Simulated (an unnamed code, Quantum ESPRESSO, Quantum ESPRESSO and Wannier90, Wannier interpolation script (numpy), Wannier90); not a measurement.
## 2H MnS2 monolayer: anomalous Hall and Nernst conductivities from Wannier functions

How large a transverse current does the Berry curvature of 2H MnS2 monolayer drive, and how does it follow the filling?

Method: PBE, plane waves, spinors with spin–orbit coupling; Wannier interpolation, in Quantum ESPRESSO and Wannier90.

Most raw output is cut from this account.

## 1. The structure

The cell holds 3 atoms: 1 Mn and 2 S. Its edges and angles: a = 3.109 Å, b = 3.109 Å, c = 16.160 Å, α = 90.0°, β = 90.0°, γ = 120.0°. own sheet built from covalent radii, 13 A of vacuum; start for a relaxation. Vacuum lies along c.

 

## 2. Coarse relaxation

The built sheet is only a guess, so atoms and in-plane cell are relaxed first, cheaply: no spin–orbit coupling and a coarse mesh. The height of the cell is held.

input.yaml

```yaml
crystal:
  lattice:
    - [3.10856, 0.0, 0.0]
    - [-1.55428, 2.692092, 0.0]
    - [0.0, 0.0, 16.16]
  atoms:
    - { symbol: Mn, position: [0.0, 0.0, 0.5], spin: 4.0 }
    - { symbol: S, position: [0.33333333, 0.66666667, 0.59777989] }
    - { symbol: S, position: [0.33333333, 0.66666667, 0.40222011] }
magnetization:
  spin_polarized: true
kpoints:
  mp_grid: { grid: [6, 6, 1] }
scf:
  occupations: { method: fermi_dirac, width: 0.05 }
  max_iter: 100
  lower_state_search: "off"
hamiltonian:
  xc: pbe
  pseudopotentials: { kind: paw, paw: { folder: soft_1 } }
relax:
  adjacent_minimum: "off"
  f_tol: 0.05
  max_steps: 40
  cell: { fix: [c, alpha, beta] }
```

Launch:

```bash
dft run input.yaml --threads 4 --pin off --max-ram 10240MiB --backend cpu --events-out ev --progress --plain --runs-dir out
```

The job ended after 6.3 s (4 threads of Arm Neoverse V1, shared host; peak memory 0.33 GiB; 23 s of CPU time).

The steps of the relaxation:

```tsv
step	energy less that of the first step (eV)	largest force component (eV/Å)	pressure (GPa)	volume (Å³)
1	0.0000	1.9720	-4.54	135.24
2	-0.3373	0.3445	-1.54	137.97
3	-0.3669	0.1156	0.23	132.92
4	-0.3678	0.0167	-0.03	132.85
5*	-0.3670	0.0161	-0.02	132.85
```

Relaxation steps marked * repeat the geometry before them on a plane-wave basis chosen anew for their cell, so energy and pressure can jump there.

Forces are held to the 12 operations that the run works with; a distortion that breaks them can't arise in this run.

```tsv
cell as run	before	after	change
a (Å)	3.109	3.081	-0.9 %
b (Å)	3.109	3.081	-0.9 %
```

The atoms that moved most (Å, along periodic axes as changes of fractional coordinates times the final cell, across vacuum about the mean position):

```tsv
atom	dx	dy	dz	length
S3	0.000	0.000	0.156	0.156
S2	0.000	0.000	-0.156	0.156
```

The relaxed structure:

```xyz
3
Lattice="3.0810 0.0000 0.0000 -1.5405 2.6682 0.0000 0.0000 0.0000 16.1600" Properties=species:S:1:pos:R:3
Mn    0.0000    0.0000    8.0800
S     0.0000    1.7788    9.5037
S     0.0000    1.7788    6.6563
```

## 3. Relaxation

A finer mesh and a tighter force limit finish the relaxation; a new start also renews the basis for the changed cell.

input.yaml, the sections that differ from step 2:

```yaml
crystal:
  lattice:
    - [3.0809786497, 0.0, 0.0]
    - [-1.5404893249, 2.6682057792, 0.0]
    - [0.0, 0.0, 16.16]
  atoms:
    - { symbol: Mn, position: [0.0, 0.0, 0.5], spin: 4.0 }
    - { symbol: S, position: [0.3333333333, 0.6666666667, 0.5881029667] }
    - { symbol: S, position: [0.3333333333, 0.6666666667, 0.4118970333] }
kpoints:
  mp_grid: { grid: [9, 9, 1] }
relax:
  adjacent_minimum: "off"
  f_tol: 0.01
  max_steps: 60
  cell: { fix: [c, alpha, beta] }
# magnetization, scf, hamiltonian: as in step 2
```

The job ended after 5.9 s (4 threads; peak memory 0.36 GiB; 22 s of CPU time).

Little changed from the start: no atom moved by 0.005 Å and no cell edge by 0.1 %.

The relaxations use PAW potentials, the runs below norm-conserving ones.

## 4. SCF on spinors

Without spin–orbit coupling the anomalous Hall conductivity of a collinear magnet vanishes, so the run uses two-component states. It also sets the energy scale for the windows of the Wannier step. With the coupling on, the direction of the moments lowers the symmetry and decides which components may be finite.

Starting order: parallel moments, majority spin along (0.00, 0.00, 1.00).

scf.in

```
&control
  calculation = 'scf', prefix = 'w', outdir = './tmp', pseudo_dir = './pseudo'
/
&system
  ibrav = 0, nat = 3, ntyp = 2
  ecutwfc = 82
  occupations = 'smearing', smearing = 'fd', degauss = 0.003675
  nbnd = 39
  noncolin = .true., lspinorb = .true.
  starting_magnetization(1) = 0.400, angle1(1) = 0.0000, angle2(1) = 0.0000
/
&electrons
  conv_thr = 1e-09, mixing_beta = 0.4, mixing_mode = 'plain', electron_maxstep = 100
/
CELL_PARAMETERS angstrom
 3.08316260 0.00000000 0.00000000
 -1.54158130 2.67009714 0.00000000
 0.00000000 0.00000000 16.16000000
ATOMIC_SPECIES
 Mn 1.0 Mn.upf
 S 1.0 S.upf
ATOMIC_POSITIONS crystal
 Mn 0.00000000 -0.00000000 0.50000000
 S 0.33333333 0.66666667 0.58790921
 S 0.33333333 0.66666667 0.41209079
K_POINTS automatic
 8 8 1 0 0 0
```

Launch:

```bash
OMP_NUM_THREADS=1 mpirun -n 4 pw.x -nk 4 -in scf.in > scf.out
```

Read from the output:

| Property | Result |
| --- | --- |
| Fermi energy | 0.2737 eV |
| magnetization | 0, 0, 1 μB |
| absolute magnetization | 1.41 μB |

Spin moment in the sphere by atom:

```tsv
atom	x (μB)	y (μB)	z (μB)	size
Mn1	0.00	0.00	1.14	1.14
S2	0.00	0.00	-0.07	0.07
S3	0.00	0.00	-0.07	0.07
```

The largest moment ends at 1.1 μB, far under the largest typed one.

## 5. States along a path

A path that lies mostly off the mesh serves as the test of the interpolation.

bands.in

```
&control
  calculation = 'bands', prefix = 'w', outdir = './tmp', pseudo_dir = './pseudo', verbosity = 'low'
/
&system
  ibrav = 0, nat = 3, ntyp = 2
  ecutwfc = 82
  occupations = 'smearing', smearing = 'fd', degauss = 0.003675
  nbnd = 39
  noncolin = .true., lspinorb = .true.
  starting_magnetization(1) = 0.400, angle1(1) = 0.0000, angle2(1) = 0.0000
/
&electrons
  conv_thr = 1e-09, mixing_beta = 0.4, mixing_mode = 'plain', electron_maxstep = 100, diago_full_acc = .true.
/
CELL_PARAMETERS angstrom
 3.08316260 0.00000000 0.00000000
 -1.54158130 2.67009714 0.00000000
 0.00000000 0.00000000 16.16000000
ATOMIC_SPECIES
 Mn 1.0 Mn.upf
 S 1.0 S.upf
ATOMIC_POSITIONS crystal
 Mn 0.00000000 -0.00000000 0.50000000
 S 0.33333333 0.66666667 0.58790921
 S 0.33333333 0.66666667 0.41209079
K_POINTS crystal_b
4
 0.00000000 0.00000000 0.00000000 10
 0.50000000 -0.00000000 0.00000000 10
 0.33333333 0.33333333 0.00000000 10
 0.00000000 0.00000000 0.00000000 10
```

Launch:

```bash
OMP_NUM_THREADS=1 mpirun -n 4 pw.x -nk 4 -in bands.in > bands.out
```

Hardware: 4 MPI ranks.

## 6. States on the Wannier mesh

This interface needs every point of a uniform mesh, without symmetry, and many empty states for the outer window.

nscf.in

```
&control
  calculation = 'nscf', prefix = 'w', outdir = './tmp', pseudo_dir = './pseudo', verbosity = 'low'
/
&system
  ibrav = 0, nat = 3, ntyp = 2
  ecutwfc = 82
  occupations = 'smearing', smearing = 'fd', degauss = 0.003675
  nbnd = 102
  noncolin = .true., lspinorb = .true.
  starting_magnetization(1) = 0.400, angle1(1) = 0.0000, angle2(1) = 0.0000
  nosym = .true., noinv = .true.
/
&electrons
  conv_thr = 1e-09, mixing_beta = 0.4, mixing_mode = 'plain', electron_maxstep = 100, diago_full_acc = .true.
/
CELL_PARAMETERS angstrom
 3.08316260 0.00000000 0.00000000
 -1.54158130 2.67009714 0.00000000
 0.00000000 0.00000000 16.16000000
ATOMIC_SPECIES
 Mn 1.0 Mn.upf
 S 1.0 S.upf
ATOMIC_POSITIONS crystal
 Mn 0.00000000 -0.00000000 0.50000000
 S 0.33333333 0.66666667 0.58790921
 S 0.33333333 0.66666667 0.41209079
K_POINTS crystal
25
 0.0000000000 0.0000000000 0.0000000000 0.04000000
 0.0000000000 0.2000000000 0.0000000000 0.04000000
 0.0000000000 0.4000000000 0.0000000000 0.04000000
 ... (the rest of the uniform mesh)
```

Launch:

```bash
OMP_NUM_THREADS=1 mpirun -n 4 pw.x -nk 4 -in nscf.in > nscf.out
```

## 7. The interface to Wannier90

Overlaps between neighbouring points give spreads and the position operator; the spin matrices serve the spin current.

pw2wan.in

```
&inputpp
  outdir = './tmp', prefix = 'w', seedname = 'w'
  write_mmn = .true., write_amn = .true., write_spn = .true., spn_formatted = .true.
/
```

Launch:

```bash
OMP_NUM_THREADS=1 mpirun -n 4 pw2wannier90.x -in pw2wan.in > pw2wannier90.out
```

Hardware: 4 MPI ranks.

## 8. Wannier90

The subspace is chosen for smoothness across the zone with the frozen states kept; with no localisation steps the functions are the projections of the trial orbitals on that subspace.

w.win

```
num_wann = 28
num_bands = 94
exclude_bands = 1-8
dis_win_max = 23.07
dis_froz_max = 3.27
dis_num_iter = 100
dis_conv_tol = 1e-7
dis_mix_ratio = 0.8
num_iter = 0
conv_tol = 1e-6
conv_window = 4
num_print_cycles = 50
guiding_centres = true
spinors = true
spn_formatted = true
write_u_matrices = true
begin projections
f=0.000000,-0.000000,0.500000:s;d
f=0.333333,0.666667,0.587909:s;p
f=0.333333,0.666667,0.412091:s;p
end projections
begin unit_cell_cart
ang
 3.08316260 0.00000000 0.00000000
 -1.54158130 2.67009714 0.00000000
 0.00000000 0.00000000 16.16000000
end unit_cell_cart
begin atoms_frac
Mn 0.00000000 -0.00000000 0.50000000
S 0.33333333 0.66666667 0.58790921
S 0.33333333 0.66666667 0.41209079
end atoms_frac
mp_grid = 5 5 1
begin kpoints
 0.0000000000 0.0000000000 0.0000000000
 0.0000000000 0.2000000000 0.0000000000
 0.0000000000 0.4000000000 0.0000000000
 ... (the rest of the uniform mesh)
end kpoints
```

Launch:

```bash
OMP_NUM_THREADS=1 mpirun -n 4 wannier90.x w > wannier90.out
```

Wannier90's subspace iteration was stopped at its cap, which is common practice; the check of the interpolation is the first test of the model.

Numbers from this step:

- gauge-invariant spread: 25.31 Å²
- diagonal spread: 0.05743 Å²
- off-diagonal spread: 9.425 Å²
- total spread: 34.79 Å²

## 9. Check of the interpolation

Before any sum the model is held against the path.

w.win

```
(the same file with)
geninterp = true
```

Launch:

```bash
OMP_NUM_THREADS=1 postw90.x w > geninterp.out
```

Wannier model against the run's bands. The electronic bands at the labelled points (eV, zero at the Fermi level; # counts the bands kept):

```tsv
point	#12	#13	#14	#15	#16	#17	#18	#19
Γ	-1.82	-1.38	-0.18	1.74	1.81	1.85	1.88	1.91
halfway	-1.81	-1.77	-0.76	0.15	0.67	0.96	1.18	1.31
M	-1.83	-1.81	-0.97	-0.42	-0.35	0.69	1.04	2.00
halfway	-2.05	-1.66	-0.71	-0.68	0.09	0.71	1.28	1.34
K	-2.15	-1.47	-0.98	-0.44	0.31	0.51	0.80	1.40
halfway	-1.59	-1.57	-0.84	0.10	0.13	0.76	1.01	1.19
Γ	-1.82	-1.38	-0.18	1.74	1.81	1.85	1.88	1.91
```

The same for DFT:

```tsv
point	#12	#13	#14	#15	#16	#17	#18	#19
Γ	-1.82	-1.38	-0.18	1.74	1.81	1.85	1.88	1.91
M	-1.87	-1.82	-1.03	-0.44	-0.35	0.68	1.05	2.04
K	-2.15	-1.46	-0.99	-0.43	0.41	0.50	0.86	1.46
Γ	-1.82	-1.38	-0.18	1.74	1.81	1.85	1.88	1.91
```

This step gave:

| Item | Value |
| --- | --- |
| miss along the path near the Fermi energy, r.m.s. | 0.0229 eV |
| miss along the path near the Fermi energy, largest | 0.1023 eV |

## 10. Hall conductivity by postw90

postw90 sums the same curvature point by point at zero temperature, here on a coarse mesh as a check of size and sign.

w.win

```
(the same file with)
berry = true
berry_task = ahc
berry_kmesh = 60 60 1
berry_curv_adpt_kmesh = 3
berry_curv_adpt_kmesh_thresh = 100
fermi_energy_min = -0.7263
fermi_energy_max = 1.2737
fermi_energy_step = 0.1
```

Launch:

```bash
OMP_NUM_THREADS=1 mpirun -n 4 postw90.x w > ahc.out
```

T = 0 K, mesh [60, 60, 1]. Anomalous Hall conductivity, xy against shift of the Fermi energy, zero at the Fermi energy typed for the model:

```tsv
shift of the Fermi energy (eV)	anomalous Hall conductivity, xy (e²/h)
-1.000	-0.034
-0.900	-0.057
-0.800	-0.063
-0.700	-0.059
-0.600	-0.071
-0.500	-0.059
-0.400	0.287
-0.300	0.846
-0.200	0.427
-0.100	0.063
0.000	-0.235
0.100	-0.492
0.200	-0.189
0.300	-0.116
0.400	-0.078
0.500	-0.055
0.600	-0.041
0.700	-0.023
0.800	-0.17
0.900	-0.165
1.000	0.082
```

The scan is centred on the Fermi energy typed for the model. At zero temperature and on this coarse mesh it is a rough check: at zero shift it gives -0.235 against -0.284 from the script's dense sum, whose Fermi energy is moved by +28 meV.

## 11. Berry-phase sums

The Berry curvature peaks sharply where spin–orbit coupling splits states near the Fermi energy, so the sum is repeated on finer meshes, and a temperature smooths the occupation step.

A script takes Wannier90's subspace and gauge as they are, with no iterations of its own, and reads the exact spin matrices. Pairs of states closer than 0.02 eV are damped in the spin and orbital sums (the key broadening serves the optics alone). Meshes are rounded to multiples of the Wannier mesh, and the results are averaged over the point group, which imposes its zeros and equalities. The cell holds 16.2 Å along the normal, vacuum included. Logs give S/cm of that cell; tables and results give the sheet's conductance, and components with a current or field along the normal have no meaning. The axis is that of the majority spin, which the programs print as a positive magnetization.

berry.in

```
seed = w
model = wannier90
reduce_mesh = true
fermi_energy = 0.27367
temperature = 100
threads = 4
electrons = 19
moments = -0.000 0.000 1.141  0.000 -0.000 -0.070  -0.000 0.000 -0.070
meshes = 60 60 1  130 130 1  195 195 1
outer_window = -15.36 23.07
frozen_window = -15.36 3.27
broadening = 0.2
plane = -0.5 -0.5 -0.0  1 0 0  0 1 0
plane_points = 61
node_window = 0.2
node_mesh = 14
```

Launch:

```bash
python berry.py berry.in
```

The job ended after 9.2 s (4 threads; peak memory 0.2 GiB; 27 s of CPU time).

Counting electrons on the dense mesh moves the Fermi energy by +28 meV from the typed one; the mesh and smearing of the self-consistent run and the miss of the model all enter. All sums of the script use the moved value.

The model follows the run's bands within 1.5 eV of the Fermi energy to 23 meV r.m.s. and 102 meV at worst, inside the 50 and 400 meV that were set as limits.

On the meshes from coarse to fine the Hall conductance at 100 K reads -0.294, -0.279 and -0.284 e²/h. The last step changes it by about 2 %, so at the Fermi energy the sum has settled for this model.

On the meshes from coarse to fine the spin Hall component z:xy at 100 K reads 0.138, 0.131 and 0.133 (hbar/e) e²/h. The last step changes it by about 2 %, so at the Fermi energy the sum has settled for this model.

T = 100 K, mesh [195, 195, 1]. Anomalous Hall conductivity, xy against shift of the Fermi energy, zero at the neutral filling:

```tsv
shift of the Fermi energy (eV)	anomalous Hall conductivity, xy (e²/h)
-1.50	-0.018
-1.35	0.001
-1.20	0.001
-1.05	-0.023
-0.95	-0.058
-0.80	-0.056
-0.65	-0.062
-0.50	-0.053
-0.35	0.845
-0.20	0.313
-0.05	-0.156
0.00	-0.284
0.05	-0.149
0.20	-0.184
0.35	-0.073
0.50	-0.045
0.65	-0.035
0.80	-0.186
0.95	0.022
1.05	0.001
1.20	0.627
1.35	-0.018
1.50	-0.139
```

T = 100 K, mesh [195, 195, 1]. Spin Hall conductivity, z:xy against shift of the Fermi energy, zero at the neutral filling:

shift of the Fermi energy (eV), spin Hall conductivity, z:xy ((hbar/e) e²/h) and a bar from the least value:
```
    -1.50      0.000 ################
    -1.40      0.005 ################
    -1.35      0.005 ################
    -1.25      0.005 ################
    -1.20      0.005 ################
    -1.10      0.003 ################
    -1.00     -0.024 ###############
    -0.95     -0.040 ##############
    -0.85     -0.050 ##############
    -0.75     -0.040 ##############
    -0.70     -0.038 ##############
    -0.60     -0.037 ##############
    -0.55     -0.042 ##############
    -0.45     -0.122 ###########
    -0.35     -0.380 ##
    -0.30     -0.426 
    -0.20     -0.154 ##########
    -0.10      0.002 ################
    -0.05      0.071 ##################
     0.00      0.133 ####################
     0.05      0.128 ####################
     0.10      0.151 #####################
     0.20      0.082 ###################
     0.30      0.045 #################
     0.35      0.035 #################
     0.45      0.025 ################
     0.55      0.018 ################
     0.60      0.015 ################
     0.70      0.056 ##################
     0.75     -0.005 ###############
     0.85     -0.288 #####
     0.95     -0.041 ##############
     1.00      0.026 ################
     1.10      0.397 ##############################
     1.20      0.177 ######################
     1.25      0.192 #######################
     1.35      0.173 ######################
     1.40      0.143 #####################
     1.50      0.134 ####################
```

Sign(Ω) log10(1 + |Ω|/Å²), Ω along z of the filled states over k along [1.0, 0.0, 0.0] and k along [0.0, 1.0, 0.0].

Values, 12 rows by 16 columns, each cell a mean:
```
 0.13 -0.26 -0.05  0.15  0.16  0.14 -0.28 -0.19  0.33  0.49 -0.02  0.00  0.04  0.02  0.32  0.44
 0.34  0.13 -0.21 -0.43  0.33  0.48 -0.22 -0.28  0.14  0.35  0.07  0.44  0.75  0.72  0.32  0.15
-0.03  0.22  0.29 -0.06 -0.22 -0.55 -0.35 -0.19  0.11  0.39  0.12 -0.06  0.52  0.83  0.58 -0.10
-0.13  0.23  0.24  0.35  0.10 -0.43 -0.59 -0.29  0.23  0.46  0.20  0.12 -0.09  0.20  0.34 -0.13
 0.28  0.26  0.40  0.56  0.60  0.24 -0.19 -0.18  0.28  0.60  0.49  0.41  0.34  0.21  0.27  0.26
 0.31  0.15  0.18  0.20  0.37  0.30  0.09 -0.02  0.07  0.27  0.37  0.24  0.22  0.09  0.28  0.38
-0.31 -0.23 -0.25 -0.30 -0.20 -0.37 -0.27 -0.09  0.00 -0.10 -0.30 -0.36 -0.20 -0.41 -0.12 -0.24
-0.08 -0.14  0.00 -0.22  0.24 -0.48 -0.60 -0.28  0.18  0.19 -0.24 -0.60 -0.56  0.28 -0.25 -0.05
 0.10 -0.40 -0.25  0.14  0.03  0.39 -0.19 -0.22  0.30  0.58  0.43 -0.09 -0.34  0.62 -0.15  0.25
 0.07 -0.63 -0.90 -0.57  0.05  0.04 -0.33 -0.32  0.12  0.45  0.54  0.31  0.03 -0.46 -0.22  0.21
 0.01 -0.38 -0.78 -0.81 -0.49  0.12 -0.30 -0.15  0.11  0.46  0.07  0.33  0.41  0.03 -0.08 -0.20
-0.38 -0.19  0.02 -0.07 -0.03  0.18 -0.44 -0.25  0.26  0.32  0.15 -0.07 -0.01  0.23  0.31 -0.03
```
Columns: k along [1.0, 0.0, 0.0] from -0.5 to 0.5; rows upwards: k along [0.0, 1.0, 0.0] from -0.5 to 0.5.

## 12. Spin Hall conductivity by postw90

postw90 gives one component by its own formula, as a check of size and sign.

w.win

```
(the same file with)
berry = true
berry_task = shc
shc_method = qiao
berry_kmesh = 60 60 1
shc_alpha = 1
shc_beta = 2
shc_gamma = 3
kubo_adpt_smr = false
kubo_smr_fixed_en_width = 0.02
fermi_energy_min = -0.7263
fermi_energy_max = 1.2737
fermi_energy_step = 0.1
```

Launch:

```bash
OMP_NUM_THREADS=1 mpirun -n 4 postw90.x w > shc.out
```

T = 0 K, mesh [60, 60, 1]. The spin Hall conductivity, z:xy by shift of the Fermi energy, zero at the Fermi energy typed for the model:

```tsv
shift of the Fermi energy (eV)	spin Hall conductivity, z:xy ((hbar/e) e²/h)
-1.000	-0.014
-0.900	-0.042
-0.800	-0.047
-0.700	-0.041
-0.600	-0.034
-0.500	-0.049
-0.400	-0.187
-0.300	-0.349
-0.200	-0.236
-0.100	-0.035
0.000	0.107
0.100	0.22
0.200	0.084
0.300	0.049
0.400	0.037
0.500	0.026
0.600	0.018
0.700	0.024
0.800	-0.055
0.900	-0.215
1.000	-0.018
```

The scan is centred on the Fermi energy typed for the model. At zero temperature and on this coarse mesh it is a rough check: at zero shift it gives 0.107 against 0.133 from the script's dense sum, whose Fermi energy is moved by +28 meV.

## 13. What came out

```yaml
state: ferromagnetic
anomalous_hall_conductivity_at_100_k_sigma_xy: -0.284 e²/h
anomalous_nernst_conductivity_at_100_k: 0.15 nA/K, in doubt
spin_hall_conductivity_z_xy_spin_current_field_at_100_k: 0.133 (hbar/e) e²/h
wannier_functions: 28, miss along the path 23 meV r.m.s. near the Fermi energy
```

At 100 K the intrinsic Hall conductivity of the sheet is -0.284 e²/h (in doubt, see below). The spin Hall conductivity z:xy is 0.133 (hbar/e) e²/h. In doubt: the Hall value (on a common mesh the model from a second program gives -1.48 against -0.284 for one component), the Nernst value (the coarsest mesh lies far off, so two meshes alone agree; on a common mesh the model from a second program gives -0.591 against 0.149 for one component) and the spin Hall value (on a common mesh the model from a second program gives 0.635 against 0.133 for one component). A shift of the Fermi energy by ±0.1 eV moves the largest component between -0.304 and -0.011 e²/h, so doping, disorder or another functional can change it much. The curvature on the map reaches about 171 Å². In the results only the spin Hall component with the spin along the moments is given; where spin–orbit splittings are small, it also hangs on the damping of close pairs (0.02 eV here). Only the intrinsic part is computed; wherever there are carriers, scattering adds side-jump and skew parts of either sign. The moments ended far under the typed ones, so the state and its Hall response may hang strongly on the settings.

[Logs and program files are shortened in this print: banners, set-up blocks, solver, clock and traceback lines can be left out without a mark of their own.]

[Logs are printed without paths, hosts, clocks, repeated set-up lines and the standing remarks that a program may print on its own settings, such as how far it seeks lower states.]

[Hosts, paths, dates, database ids (printed as entryN), source tags and the programs' standing remarks are cut or masked in the printed files.]

[Where a cell is said to come from a database of computed structures, the database is the Materials Project.]

[Lattice constants of own cells that a recipe calls measured were typed without a cited source.]

[This study's Quantum ESPRESSO runs used version 7.5.]
